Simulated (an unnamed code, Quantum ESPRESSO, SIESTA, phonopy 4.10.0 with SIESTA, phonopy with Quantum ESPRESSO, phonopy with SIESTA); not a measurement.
# LiBeI3 (Pm-3m): what a setting does to phonons from forces, part 3 of 3

Which setting is enough for the force constants of LiBeI3 (Pm-3m)?

Quantum ESPRESSO 7.5; DFT LDA, plane waves, GBRV ultrasoft pseudopotentials (first level; the others are named where they enter).

So far, highest optical zone-centre mode (no LO-TO term) (cm⁻¹): step 5 (force constants by phonopy, Quantum ESPRESSO LDA (own cell)) 96.3; step 7 (force constants by phonopy, cutoff 600 Ry) 104; step 10 (from forces to phonons, cutoff 80 Ry) 104; step 13 (from forces to phonons, cutoff 150 Ry) 104; step 16 (from forces to phonons, cutoff 250 Ry) 104.

The structure was built from a prototype and need not be the compound's stable phase.

**18. Displaced cells, cutoff 400 Ry**

Level of this step: DFT LDA, numerical atomic orbitals (SZP), PseudoDojo norm-conserving pseudopotentials converted to PSML (SIESTA).

The input, forces.py:

```python
import os
import numpy as np
from ase.io import read, write
from ase.units import Rydberg
from ase.calculators.siesta import Siesta
from ase.calculators.siesta.parameters import Species
from glob import glob

def calculator(label):
    return Siesta(label='siesta', directory=label, command='mpirun -n 4 siesta < PREFIX.fdf > PREFIX.out', xc='PW92', basis_set='SZP',
                  energy_shift=0.005 * Rydberg, mesh_cutoff=400 * Rydberg, spin='non-polarized', pseudo_path=os.path.abspath('pseudo'), symlink_pseudos=True,
                  species=[Species(symbol=e, basis_set='SZP', pseudopotential=e + '.psml') for e in ['Li', 'Be', 'I']],
                  fdf_arguments={'kgrid.MonkhorstPack': ['8 0 0 0.0', '0 8 0 0.0', '0 0 8 0.0'], 'SCF.DM.Tolerance': 1e-6, 'MaxSCFIterations': 200, 'SCF.MustConverge': True,
                                 'ElectronicTemperature': '0.1 eV', 'SCF.Mixer.Weight': 0.2, 'SCF.Mixer.History': 8, 'Diag.ParallelOverK': True, 'PAO.Polarization.NonPerturbative': True})

forces = []
for name in sorted(glob('POSCAR-*')):
    atoms = read(name, format='vasp')
    atoms.calc = calculator(name.replace('POSCAR', 'disp'))
    forces.append(atoms.get_forces())
    print(name, 'energy', round(atoms.get_potential_energy(), 6), 'eV  largest force', round(float(abs(forces[-1]).max()), 5), 'eV/A', flush=True)
np.save('forces.npy', np.array(forces))
```

The input, POSCAR:

```
Li Be I 
 1.0000000000000000
     5.2749931000000005    0.0000000000000000    0.0000000000000000
     0.0000000000000000    5.2749931000000005    0.0000000000000000
     0.0000000000000000    0.0000000000000000    5.2749931000000005
 Li  Be  I  
   1   1   3
Direct
  0.0000000000000000  0.0000000000000000  0.0000000000000000
  0.5000000000000000  0.5000000000000000  0.5000000000000000
  0.5000000000000000  0.5000000000000000  0.0000000000000000
  0.5000000000000000  0.0000000000000000  0.5000000000000000
  0.0000000000000000  0.5000000000000000  0.5000000000000000
```

The input, displace.py:

```python
import phonopy
from phonopy.interface.calculator import read_crystal_structure, write_supercells_with_displacements

cell, info = read_crystal_structure('POSCAR', interface_mode='vasp')
ph = phonopy.Phonopy(cell, supercell_matrix=[1, 1, 1], primitive_matrix='P')
ph.generate_displacements(distance=0.02)
write_supercells_with_displacements('vasp', ph.supercell, ph.supercells_with_displacements)
ph.save('phonopy_disp.yaml')
print(len(ph.supercells_with_displacements), 'displaced supercells of', len(ph.supercell), 'atoms')
```

The run is started by

```sh
$ python displace.py
$ python forces.py
```

What it wrote:

```text
POSCAR-001 energy -1631.925806 eV  largest force 0.01443 eV/A
POSCAR-002 energy -1631.92596 eV  largest force 0.02927 eV/A
POSCAR-003 energy -1631.925359 eV  largest force 0.0482 eV/A
```

The largest force components lie between 0.014 and 0.048 eV/Å.

**19. From forces to phonons, cutoff 400 Ry**

The input, phonons.py:

```python
import numpy as np
import phonopy

ph = phonopy.load('phonopy_disp.yaml', produce_fc=False, is_nac=False)
f = np.load('forces.npy')
ph.forces = f - f.mean(axis=1, keepdims=True)
ph.produce_force_constants()
ph.symmetrize_force_constants()
ph.run_qpoints([[0, 0, 0]])
print('THz', np.round(ph.qpoints.frequencies[0], 3))
ph.set_irreps([0, 0, 0], degeneracy_tolerance=0.05)
ph.show_irreps()
```

The run is started by

```sh
$ python phonons.py
```

What it wrote:

```text
THz [-6.449 -6.449 -6.449 -5.065 -5.065 -5.065 -0.948 -0.948 -0.948 -0.
 -0.     0.     3.125  3.125  3.125]

-------------------------------
  Irreducible representations
-------------------------------
q-point: [0. 0. 0.]
Point group: m-3m
Point group at q-point: m-3m

Original rotation matrices:

     1         2         3         4         5         6
 --------  --------  --------  --------  --------  --------
  1  0  0  -1  0  0   0 -1  0   0  1  0  -1  0  0   1  0  0
  0  1  0   0 -1  0   1  0  0  -1  0  0   0 -1  0   0  1  0
  0  0  1   0  0 -1   0  0  1   0  0 -1   0  0  1   0  0 -1

     7         8         9        10        11        12
 --------  --------  --------  --------  --------  --------
[...]
13        14        15        16        17        18
 --------  --------  --------  --------  --------  --------
[...]
37        38        39        40        41        42
[...]
43        44        45        46        47        48
[...]
Transformation matrix:

 1.000  0.000  0.000
 0.000  1.000  0.000
[...]
C2        sgd       C3        S6        C4        S4
[...]
C3        S6        C2        sgd       C3        S6
[...]
C4        S4        C3        S6        C4        S4
[...]
C3        S6        C2        sgd       C3        S6
 --------  --------  --------  --------  --------  --------
[...]
C2        sgd       C3        S6        C4        S4
 --------  --------  --------  --------  --------  --------
[...]
0  0 -1   0  0  1   0  0 -1   0  0  1   0  0 -1   0  0  1
  0 -1  0   0  1  0  -1  0  0   1  0  0   0  1  0   0 -1  0

Character table:

  1 (  -6.449): T1u
    ( 3,   0.0) ( 3, 180.0) ( 1,   0.0) ( 1, 180.0) ( 1, 180.0) ( 1,   0.0)
    ( 1,   0.0) ( 1, 180.0) ( 1, 180.0) ( 1,   0.0) ( 1, 180.0) ( 1,   0.0)
    ( 1, 180.0) ( 1,   0.0) ( 1, 180.0) ( 1,   0.0) ( 0,   0.0) ( 0,   0.0)
[...]
4 (  -5.065): T1u
[...]
7 (  -0.948): T2u
[...]
10 (  -0.000): T1u
[...]
13 (   3.125): T1u
[...]
( 0,   0.0) ( 0,   0.0) ( 1, 180.0) ( 1,   0.0) ( 0,   0.0) ( 0,   0.0)
    ( 1, 180.0) ( 1,   0.0) ( 0,   0.0) ( 0,   0.0) ( 1,   0.0) ( 1, 180.0)
```

The highest optical mode goes from 96 cm⁻¹ in the first run to 104 cm⁻¹ in the same cell.

**20. Side by side: Quantum ESPRESSO LDA GBRV ultrasoft 45 (own cell) and SIESTA LDA SZP, grid 400 Ry**

Numbers from this step:

| Quantity | Value |
| --- | --- |
| root-mean-square difference | 12.23 cm⁻¹ |
| largest difference | 22.21 cm⁻¹ |

Optical modes, paired by symmetry label. Frequencies side by side, by row:

```csv
q (reciprocal lattice),mode,Quantum ESPRESSO LDA GBRV ultrasoft 45 (own cell) (cm⁻¹),"SIESTA LDA SZP, grid 400 Ry (cm⁻¹)"
0 0 0,1,-237.3,-215.1
0 0 0,2,-237.3,-215.1
0 0 0,3,-237.3,-215.1
0 0 0,4,-172.8,-168.9
0 0 0,5,-172.8,-168.9
0 0 0,6,-172.8,-168.9
0 0 0,7,-26.33,-31.63
0 0 0,8,-26.33,-31.63
0 0 0,9,-26.33,-31.63
0 0 0,13,96.32,104.2
0 0 0,14,96.32,104.2
0 0 0,15,96.32,104.2
```

The largest difference on the solved modes is 22.2 cm⁻¹, 9.4 % of the first level's largest frequency in size, on a mode that goes from 237i to 215i cm⁻¹.

**21. The ladder**

Results are set side by side.

Optical modes at the zone centre, no LO-TO term. Levels:

```csv
level,volume (Å³/atom),highest (cm⁻¹),median (cm⁻¹),lowest optical (cm⁻¹),imaginary modes
Quantum ESPRESSO LDA GBRV ultrasoft 45 (own cell),29.36,96.3,-99.6,-237.3,9
"SIESTA LDA SZP, grid 600 Ry",29.36,104,-100.5,-216,9
"SIESTA LDA SZP, grid 80 Ry",29.36,104.5,-102,-207.9,9
"SIESTA LDA SZP, grid 150 Ry",29.36,104.4,-100.3,-215.3,9
"SIESTA LDA SZP, grid 250 Ry",29.36,103.9,-100.7,-216.6,9
"SIESTA LDA SZP, grid 400 Ry",29.36,104.2,-100.3,-215.1,9
```

The highest mode spans 96.3 to 104.5 cm⁻¹ over the rows.

**22. Results**

```json
{"space group after relaxation": "Pm-3m", "highest and lowest optical mode, Quantum ESPRESSO LDA GBRV ultrasoft 45 (own cell)": "96 and -237 cm⁻¹", "highest and lowest optical mode, SIESTA LDA SZP, grid 600 Ry": "104 and -216 cm⁻¹", "highest and lowest optical mode, SIESTA LDA SZP, grid 80 Ry": "104 and -208 cm⁻¹", "highest and lowest optical mode, SIESTA LDA SZP, grid 150 Ry": "104 and -215 cm⁻¹", "highest and lowest optical mode, SIESTA LDA SZP, grid 250 Ry": "104 and -217 cm⁻¹", "highest and lowest optical mode, SIESTA LDA SZP, grid 400 Ry": "104 and -215 cm⁻¹", "highest optical zone-centre mode (no LO-TO term) (first level)": "96.3 cm⁻¹"}
```

Beside grid 600 Ry, grid 150 Ry, grid 250 Ry and grid 400 Ry hold all modes within the tolerance of 2 cm⁻¹, while grid 80 Ry moves one by 8.2 cm⁻¹. Against the plane-wave reference grid 600 Ry misses by 5.0 % of its largest frequency in size (root mean square), an offset that the series doesn't resolve (program, basis, potentials). With Quantum ESPRESSO LDA the optical modes of LiBeI3 at the zone centre run from 237i to 96 cm⁻¹, so the structure is a saddle point at this level. Every level has imaginary modes at the zone centre, so this structure is a saddle point. All members share one cell. These are harmonic frequencies at zero temperature: anharmonic shifts and linewidths and thermal expansion are left out. Spin-orbit coupling is left out, which can matter for the heavy elements here. The functional closes or nearly closes the gap here, so the crystal was run with smearing as for a metal, whatever it is in nature. The unnamed code's run uses PAW files made for PBE under another functional. The structure is a hypothetical one, built on a prototype. The electrons are smeared by 0.1 eV in the forces, which acts like an electron temperature; in a metal or semimetal, modes can move by several per cent with it and with the k mesh.

[Host names and launcher messages were left out of these logs when they were recorded.]

[Logs are printed without paths, hosts, clocks, repeated set-up lines and the standing remarks that a program may print on its own settings, such as how far it seeks lower states.]

[Hosts, paths, dates, database ids (printed as entryN), source tags and the programs' standing remarks are cut or masked in the printed files.]
